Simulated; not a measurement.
## CH3 on Ag(100), bridge start, 2x2 cell: photoemission fingerprints

Wanted: core-level shifts and unfolded surface bands for CH3 on Ag(100), bridge start, 2x2 cell. Spin–orbit coupling is left out of the bands throughout.

Calculated with an electronic-structure code; DFT, PBE, plane-wave PAW, scalar-relativistic; PAW set soft_1, in the first sound run; inputs show where later runs differ.

Most raw output is cut from this account.

### 1. Starting point

The cell holds 5 atoms: 5 Ag. Its edges and angles: a = 2.934 Å, b = 2.934 Å, c = 23.300 Å, α = 90.0°, β = 90.0°, γ = 90.0°. It derives from Ag. Vacuum lies along c.

### 2. The clean face

The clean face is the reference for what the added atoms change.

The input, input.yaml:

```yaml
crystal:
  lattice:
    - [2.9344931419, 0.0, 0.0]
    - [0.0, 2.9344931419, 0.0]
    - [0.0, 0.0, 23.3]
  atoms:
    - { symbol: Ag, position: [0.0, 0.0, 0.678111588] }
    - { symbol: Ag, position: [0.5, 0.5, 0.589055794] }
    - { symbol: Ag, position: [0.0, 0.0, 0.5] }
    - { symbol: Ag, position: [0.5, 0.5, 0.410944206] }
    - { symbol: Ag, position: [0.0, 0.0, 0.321888412] }
kpoints:
  mp_grid: { grid: [14, 14, 1] }
scf:
  occupations: { method: fermi_dirac, width: 0.05 }
  n_extra_bands: 12
hamiltonian:
  xc: pbe
  pseudopotentials: { kind: paw, paw: { folder: soft_1 } }
output:
  forces: true
  write_potential: true
  volumetric_format: []
  dos:
    projected: true
    de: 0.05
    e_range: [-30, 12]
    method: { smearing: { sigma: 0.1, scheme: gaussian } }
efield:
  axis: 3
  dipole_correction: true
relax:
  f_tol: 0.03
  max_steps: 50
  constraints: [{ sites: [2, 3, 4] }]
```

On the command line:

```console
$ dft run input.yaml --threads 8 --pin off --max-ram 40960MiB --backend cuda --events-out ev --progress --plain --runs-dir out
```

The job ended after 2.8 s (1 × NVIDIA GB200 with 8 threads of Arm Neoverse V2, shared host; peak memory 1.3 GiB; 8.2 s of CPU time).

Step by step:

```
step  energy less that of the first step (eV)  largest force component (eV/Å)
   1                                   0.0000                          0.1216
   2                                  -0.0026                          0.0328
   3                                  -0.0028                          0.0012
```

The run keeps the 8 symmetry operations that it works with, so distortions that break them were not tested.

The atoms that moved most (Å):

```
atom     dx     dy      dz  length
 Ag1  0.000  0.000  -0.044   0.044
```

Numbers from this step:

- free energy: -37952.1866 eV
- energy at zero smearing: -37952.1809 eV
- smearing term TS: 0.01150 eV
- Fermi energy: 4.927 eV
- symmetry operations: 8
- zero of energy: Fermi level
- share of occupied states in no projected shell: 0.0098 of the occupied states in the window
- DOS at the Fermi level: 1.367 states/eV/cell
- work function, upper face: 4.201 eV
- work function, lower face: 4.213 eV

The DOS has structure finer than the step of the table below, so its rows give means over 0.5 eV, whole bins alone (the curve runs from -8.88 to 7.92 eV). Peaks (eV: height): total -5.38: 17.2, -4.47: 19.0, -3.08: 20.7, 7.33: 4.78; Ag 4d -5.38: 15.5, -4.47: 18.5, -3.08: 20.3; Ag 5s -5.47: 1.68, -0.57: 1.25, 1.82: 1.13, 3.23: 1.22; Ag 5p* 3.92: 2.13, 5.42: 3.82, 6.42: 3.95, 7.42: 4.42.

* holds the states left over by the projection beside any projected weight of its own. The DOS by E, zero at the Fermi level; means over each step; values in states/eV/cell:

```
E (eV)    total    Ag 4d    Ag 5s   Ag 5p*
  -8.0        0        0        0        0
  -7.5  0.00519   2.2e-5  0.00514   2.9e-5
  -7.0    0.263  0.00319    0.258  0.00185
  -6.5    0.478   0.0336    0.440  0.00486
  -6.0     4.99     3.76     1.21   0.0211
  -5.5     14.2     12.6     1.52   0.0749
  -5.0     13.1     12.4    0.667    0.101
  -4.5     17.3     16.7    0.493    0.108
  -4.0     17.0     16.4    0.469    0.121
  -3.5     18.5     18.0    0.417   0.0792
  -3.0     16.4     16.0    0.352   0.0362
  -2.5     2.08     1.43    0.617   0.0315
  -2.0     1.01    0.381    0.592   0.0362
  -1.5     1.35    0.400    0.861   0.0896
  -1.0     1.09    0.233    0.755    0.105
  -0.5     1.38    0.256    0.903    0.216
   0.0     1.50    0.208    0.952    0.335
   0.5     1.35    0.139    0.788    0.422
   1.0     1.90    0.154    0.951    0.796
   1.5     1.36   0.0864    0.638    0.640
   2.0     1.43   0.0683    0.560    0.800
   2.5     1.90   0.0844    0.710     1.11
   3.0     2.02   0.0893    0.853     1.08
   3.5     1.79   0.0637    0.754    0.969
   4.0     1.93   0.0439    0.443     1.44
   4.5     2.04   0.0396    0.461     1.54
   5.0     2.50   0.0419    0.346     2.12
   5.5     3.26   0.0407    0.379     2.84
   6.0     2.15   0.0173    0.200     1.93
   6.5     3.12   0.0253    0.424     2.67
   7.0     3.19   0.0223    0.370     2.79
   7.5     4.01   0.0224    0.337     3.65
```

This run's widths, added to any smearing of the DOS itself: Gaussian 0.15 eV, Lorentzian 0.2 eV plus 0.08 an eV of depth. Intensity against binding energy, zero at the Fermi level; values in % of the maximum within 13 eV:

```
binding energy (eV)  21.2 eV  40.8 eV  1486.7 eV  8047.8 eV
               -1.0     1.08     1.05       1.11       1.33
               -0.5     1.39     1.35       1.45       1.92
                0.0     2.45     2.31       2.84       6.40
                0.5     3.79     3.57       4.50       10.8
                1.0     4.65     4.45       5.30       10.9
                1.5     6.95     6.67       7.62       13.3
                2.0     10.7     10.4       11.2       15.3
                2.5     26.4     25.8       27.0       30.3
                3.0     83.7     81.3       84.3       84.8
                3.5     99.9     99.9      100.0       99.9
                4.0     95.7     95.2       95.8       96.3
                4.5     89.8     86.7       90.5       91.7
                5.0     73.5     70.0       74.5       77.7
                5.5     60.1     55.9       61.5       67.5
                6.0     30.0     27.3       31.1       36.8
                6.5     11.0     10.2       11.5       14.9
                7.0     5.57     5.21       5.84       7.73
                7.5     3.46     3.26       3.59       4.39
                8.0     2.40     2.27       2.47       2.85
                8.5     1.78     1.68       1.82       2.05
```

The planar mean, electrostatic potential oscillates, so the rows of the table below give means over windows of 2.04 Å about each position, cut where the curve ends. Its maxima inside the range that stand out by 2 % of the span (Å: eV): 8.6: -0.653, 10.6: -0.548, 12.7: -0.550, 14.7: -0.994. Its minima: 7.4: -7.76, 9.5: -7.94, 11.7: -7.86, 13.8: -7.97, 15.7: -7.78.

From the Fermi level. The planar mean, electrostatic potential by z; means over each step:

```
z (Å)  planar mean, electrostatic potential (eV)
 1.02                                       4.21
 3.06                                       4.21
 5.10                                       4.01
 7.14                                      -4.16
 9.18                                      -5.21
11.22                                      -5.17
13.26                                      -5.22
15.30                                      -5.29
17.34                                       2.33
19.38                                       4.19
21.42                                       4.20
```

The spectra weight each projected shell by its atomic cross section (Dirac–Hartree–Slater) and angular factor, for unpolarised light with the analyser at 60° from the beam. Broadening, on top of any smearing of the DOS itself: a Gaussian of 0.15 eV and a Lorentzian of 0.2 eV plus 0.08 times the binding energy (full widths), Fermi edge at 300 K. Each atom is damped by exp[−depth/(λ cos θ)], θ = 45° from the normal, λ from the universal curve. Curves are cut 10 eV under the photon energy, above any shell that the free atom's threshold puts out of reach, or at the lower edge of the window: 8.9 eV at 21.2 eV, 8.9 eV at 40.8 eV, 8.9 eV at 1486.7 eV and 8.9 eV at 8047.8 eV. Dipole terms alone, which is rough above 3 keV; no background, satellites or final-state effects.

Share of each shell in the spectrum's area (%), by photon energy:

```
shell  21.2 eV  40.8 eV  1486.7 eV  8047.8 eV
Ag 5s      0.1      0.1        1.4       11.9
Ag 4d     99.9     99.9       98.6       87.8
```

Cross sections used, in Mb an electron:

```
shell  21.2 eV  40.8 eV  1486.7 eV  8047.8 eV
Ag 5s    0.011    0.022     2.7e-4     1.0e-5
Ag 4d      1.9      3.6     0.0021     8.3e-6
```

At the Fermi level the DOS is 1.37 states/eV a cell.

### 3. Relaxing the atoms

System of this step: Ag20H3C. The cell holds 24 atoms: 3 H, 1 C and 20 Ag. Its edges and angles: a = 5.869 Å, b = 5.869 Å, c = 25.210 Å, α = 90.0°, β = 90.0°, γ = 90.0°. It derives from Ag. How the cell was made: adsorbate; added: CH3; site: bridge; coverage 0.25 monolayer; cell: 2x2; on one face. Regions: ad, 4 atoms (3 H and 1 C); L1, 4 atoms (4 Ag); L2, 4 atoms (4 Ag); L3, 4 atoms (4 Ag); rest, 8 atoms (8 Ag). Vacuum lies along c.

Levels and vacuum steps follow bond lengths, so the atoms are relaxed first. 12 atoms are held to stand for the bulk. A dipole correction cancels the field between unlike faces.

The input, input.yaml:

```yaml
crystal:
  lattice:
    - [5.8689862838, 0.0, 0.0]
    - [0.0, 5.8689862838, 0.0]
    - [0.0, 0.0, 25.21]
  atoms:
    - { symbol: H, position: [0.426153455, 0.0, 0.702499008] }
    - { symbol: H, position: [0.165169774, 0.151644587, 0.702499008] }
    - { symbol: H, position: [0.163510038, 0.848355413, 0.702499008] }
    - { symbol: C, position: [0.250325827, 0.0, 0.688218961] }
    - { symbol: Ag, position: [0.0, 0.0, 0.626735422] }
    - { symbol: Ag, position: [0.5, 0.0, 0.626735422] }
    - { symbol: Ag, position: [0.0, 0.5, 0.626735422] }
    - { symbol: Ag, position: [0.5, 0.5, 0.626735422] }
    - { symbol: Ag, position: [0.25, 0.25, 0.544426815] }
    - { symbol: Ag, position: [0.75, 0.25, 0.544426815] }
    - { symbol: Ag, position: [0.25, 0.75, 0.544426815] }
    - { symbol: Ag, position: [0.75, 0.75, 0.544426815] }
    - { symbol: Ag, position: [0.0, 0.0, 0.462118207] }
    - { symbol: Ag, position: [0.5, 0.0, 0.462118207] }
    - { symbol: Ag, position: [0.0, 0.5, 0.462118207] }
    - { symbol: Ag, position: [0.5, 0.5, 0.462118207] }
    - { symbol: Ag, position: [0.25, 0.25, 0.379809599] }
    - { symbol: Ag, position: [0.75, 0.25, 0.379809599] }
    - { symbol: Ag, position: [0.25, 0.75, 0.379809599] }
    - { symbol: Ag, position: [0.75, 0.75, 0.379809599] }
    - { symbol: Ag, position: [0.0, 0.0, 0.297500992] }
    - { symbol: Ag, position: [0.5, 0.0, 0.297500992] }
    - { symbol: Ag, position: [0.0, 0.5, 0.297500992] }
    - { symbol: Ag, position: [0.5, 0.5, 0.297500992] }
kpoints:
  mp_grid: { grid: [6, 6, 1] }
scf:
  occupations: { method: fermi_dirac, width: 0.05 }
  n_extra_bands: 18
hamiltonian:
  xc: pbe
  pseudopotentials: { kind: paw, paw: { folder: soft_1 } }
output:
  forces: true
  write_potential: true
  volumetric_format: []
efield:
  axis: 3
  dipole_correction: true
relax:
  f_tol: 0.03
  max_steps: 45
  constraints: [{ sites: [12, 13, 14, 15, 16, 17, 18, 19, 20, 21, 22, 23] }]
```

Wall time 17 s (1 × NVIDIA GB200 with 8 threads); peak memory 1.7 GiB.

Relaxation path:

```
step  energy less that of the first step (eV)  largest force component (eV/Å)
   1                                   0.0000                          1.4517
   2                                  -0.4263                          0.7144
   3                                  -0.5405                          0.1015
   4                                  -0.5522                          0.1988
   5                                  -0.5604                          0.0223
   6                                  -0.5604                          0.0224
   7                                  -0.5618                          0.1507
   8                                  -0.5631                          0.0702
   9                                  -0.5641                          0.0051
  10                                  -0.5641                          0.0050
  11                                  -0.5650                          0.0153
  12                                  -0.5655                          0.0123
```

The atoms that moved most (Å):

```
atom      dx      dy      dz  length
  H2  -0.450   0.014   0.676   0.812
  H3  -0.440  -0.014   0.676   0.807
  C4  -0.544   0.000   0.568   0.786
  H1  -0.483   0.001   0.336   0.588
 Ag5  -0.003   0.000   0.117   0.117
 Ag8   0.028   0.000  -0.099   0.103
 Ag7   0.017   0.000  -0.082   0.084
 Ag6  -0.045   0.000  -0.035   0.057
```

This step gave:

* free energy: -152107.0619 eV
* energy at zero smearing: -152107.0314 eV
* smearing term TS: 0.06105 eV
* Fermi energy: 4.299 eV
* symmetry operations: 1
* work function, upper face: 4.399 eV
* work function, lower face: 4.303 eV

The relaxation ends 24 meV an atom lower, with a largest force component of 0.012 eV/Å on the free atoms. Between step 2 and this run (24 atoms) the value for the work function, upper face moves from 4.20 eV to 4.40 eV (+5 %).

### 4. Layer-resolved bands, DOS and potential

This is the main run. States are solved along the surface zone's path and weighed by where they lie along the normal, since photoemission sees the top layers. The cell holds 4 small cells, so the bands are unfolded.

The input, input.yaml:

```yaml
crystal:
  lattice:
    - [5.8689862838, 0.0, 0.0]
    - [0.0, 5.8689862838, 0.0]
    - [0.0, 0.0, 25.21]
  atoms:
    - { symbol: H, position: [0.343940627, 9.2612e-05, 0.7158265305] }
    - { symbol: H, position: [0.0884209631, 0.1540240043, 0.7293072374] }
    - { symbol: H, position: [0.0885258206, 0.8459751339, 0.7293073455] }
    - { symbol: C, position: [0.1576934949, 2.09619e-05, 0.710761258] }
    - { symbol: Ag, position: [-0.0005457358, 2.6334e-06, 0.6313648678] }
    - { symbol: Ag, position: [0.4923682178, 2.5219e-06, 0.6253576105] }
    - { symbol: Ag, position: [0.0029137959, 0.5000012159, 0.6234680689] }
    - { symbol: Ag, position: [0.5047662315, 0.5000028593, 0.6228058034] }
    - { symbol: Ag, position: [0.2488625897, 0.2495364519, 0.5436604982] }
    - { symbol: Ag, position: [0.7519795936, 0.2443486048, 0.5454184199] }
    - { symbol: Ag, position: [0.2488619139, 0.7504658394, 0.5436607746] }
    - { symbol: Ag, position: [0.7519810506, 0.7556550702, 0.5454192219] }
    - { symbol: Ag, position: [0.0, 0.0, 0.462118207] }
    - { symbol: Ag, position: [0.5, 0.0, 0.462118207] }
    - { symbol: Ag, position: [0.0, 0.5, 0.462118207] }
    - { symbol: Ag, position: [0.5, 0.5, 0.462118207] }
    - { symbol: Ag, position: [0.25, 0.25, 0.379809599] }
    - { symbol: Ag, position: [0.75, 0.25, 0.379809599] }
    - { symbol: Ag, position: [0.25, 0.75, 0.379809599] }
    - { symbol: Ag, position: [0.75, 0.75, 0.379809599] }
    - { symbol: Ag, position: [0.0, 0.0, 0.297500992] }
    - { symbol: Ag, position: [0.5, 0.0, 0.297500992] }
    - { symbol: Ag, position: [0.0, 0.5, 0.297500992] }
    - { symbol: Ag, position: [0.5, 0.5, 0.297500992] }
kpoints:
  mp_grid: { grid: [6, 6, 1] }
scf:
  occupations: { method: fermi_dirac, width: 0.05 }
  n_extra_bands: 26
hamiltonian:
  xc: pbe
  pseudopotentials: { kind: paw, paw: { folder: soft_1 } }
output:
  forces: true
  write_potential: true
  volumetric_format: []
  dos:
    projected:
      site_lists:
        adsorbate: [0, 1, 2, 3]
        layer_1: [4, 5, 6, 7]
        layer_2: [8, 9, 10, 11]
        layer_3: [12, 13, 14, 15]
        other_layers: [16, 17, 18, 19, 20, 21, 22, 23]
    de: 0.05
    e_range: [-30, 12]
    method: { smearing: { sigma: 0.15, scheme: gaussian } }
  eigenstates:
    kpoints:
      - [0.0, 0.0, 0.0]
      - [-0.07142857, -0.07142857, 0.0]
      - [-0.14285714, -0.14285714, 0.0]
      - [-0.21428571, -0.21428571, 0.0]
      - [-0.28571429, -0.28571429, 0.0]
      - [-0.35714286, -0.35714286, 0.0]
      # [... 24 more points ...]
      - [0.0, -0.2, 0.0]
      - [0.0, -0.1, 0.0]
    e_range: [-8.0, 4.0]
    unfold:
      supercell_matrix: [[2, 0, 0], [0, 2, 0], [0, 0, 1]]
      layers:
        axis: 3
        edges: [0.138834, 0.414418, 0.414518, 0.584011, 0.584111, 0.887972]
efield:
  axis: 3
  dipole_correction: true
```

Run time: 7.7 s. Hardware: 1 × NVIDIA GB200 with 8 threads; peak memory 4.6 GiB; 36 s of CPU time.

This step gave:

```
Fermi energy           : 4.297 eV
DOS at the Fermi level : 7.162 states/eV/cell
```

A(k,E), total over k along the path and E. Zero: Fermi level.

Ten even steps from '0' (0.0 eV⁻¹) to '9' (14.7 eV⁻¹), each cell a mean:
```
00010000001000000000001111111000200
11100000000000000000000000000002001
11000000000000000000000000000020121
00000000000000000000001000000202000
00100000000000000000000100012020000
00000000000000000000000111111200000
00010000000000000000000011221000000
00000000000000000000000032100000000
00001000000000000000000100000000000
00000010000000000000000100000000000
00000001000001110000102000000000000
44210010101100100110010000000011344
78897423335678887655666666656668887
44447987666677777765644444544476444
11123346776544444468765554457732111
22223454555554445676678888864222222
22335568865432222223332223455554322
55566543245434444444433333345666555
54320000010233333212222222200002345
00000000001100000110000000000000000
00000000000011111000000000000000000
00000000000000000000000000000000000
```
Columns: k along the path (Å⁻¹) from 0 to 3.66; rows upwards: E (eV) from -7.7 to 3.18.

A(k,E), top over k along the path and E. Zero: Fermi level.

Values in eV⁻¹, 12 rows by 16 columns, each cell a mean:
```
0.21 0.24 0.12 0.15 0.20 0.19 0.05 0.10 0.21 0.19 0.33 0.41 0.25 0.29 0.46 0.14
0.22 0.16 0.20 0.13 0.21 0.21 0.38 0.29 0.19 0.09 0.14 0.09 0.19 0.43 0.25 0.26
0.07 0.17 0.14 0.16 0.09 0.20 0.15 0.22 0.13 0.18 0.34 0.28 0.50 0.35 0.17 0.06
0.04 0.16 0.21 0.16 0.20 0.12 0.14 0.15 0.17 0.17 0.21 0.58 0.47 0.18 0.09 0.04
0.11 0.12 0.23 0.22 0.17 0.20 0.18 0.14 0.19 0.14 0.35 0.32 0.11 0.11 0.06 0.12
0.11 0.10 0.19 0.24 0.20 0.20 0.29 0.26 0.14 0.25 0.30 0.09 0.10 0.06 0.11 0.11
1.77 1.46 0.77 0.65 0.79 1.36 1.55 1.42 1.07 1.04 1.01 1.00 0.94 1.09 1.47 1.77
1.30 1.63 2.36 2.51 2.29 2.02 1.87 1.97 2.34 2.30 1.83 1.77 1.82 2.07 1.65 1.29
0.86 1.04 1.50 1.88 1.95 1.32 1.13 1.28 1.56 1.60 1.78 1.91 1.92 1.32 0.99 0.86
1.89 1.71 1.34 1.06 1.20 1.51 1.53 1.47 1.34 1.27 1.23 1.14 1.24 1.46 1.76 1.88
0.18 0.11 0.06 0.05 0.13 0.23 0.30 0.26 0.19 0.14 0.16 0.16 0.09 0.07 0.11 0.18
0.02 0.01 0.01 0.01 0.01 0.05 0.09 0.06 0.02 0.01 0.01 0.01 0.01 0.01 0.01 0.02
```
Columns: k along the path (Å⁻¹) from 0 to 3.66; rows upwards: E (eV) from -7.7 to 3.18.

A(k,E), middle over k along the path and E. Zero: Fermi level.

Ten even steps from '0' (0.0 eV⁻¹) to '9' (6.5 eV⁻¹), each cell a mean:
```
00010000000000000000000000000000100
11100000000000000000000000000001001
11000000000000000000000000000010121
00000000000000000000001000000102100
00100000000000000000000000001020000
00000000000000000000000100012200000
00010000000000000000000001331000000
00000000000000000000000043100000000
00001000000000000000000000000000000
00000000000000000000000100000000000
00000000000000000000002000000000000
42100010101100100110010000000001124
78996322223355565433555555555567987
33345775455677777764432223332255333
00112224565543333446544443346731100
22222343444555555677789888753111222
11123469964321112212222223454332111
33477753345422223443322222256787433
76520000010234443323333333310012567
00000000001100000110000000000000000
00000000000011111000000000000000000
00000000000000000000000000000000000
```
Columns: k along the path (Å⁻¹) from 0 to 3.66; rows upwards: E (eV) from -7.7 to 3.18.

[end of part 1 of 3]

[Logs are printed without paths, hosts, clocks, repeated set-up lines and the standing remarks that a program may print on its own settings, such as how far it seeks lower states.]

[Hosts, paths, dates, database ids (printed as entryN), source tags and the programs' standing remarks are cut or masked in the printed files.]

[Maps of the electrostatic potential energy from the program leave out the sawtooth potential of an applied field or a dipole correction, so their vacuum need not be flat; work functions include it.]
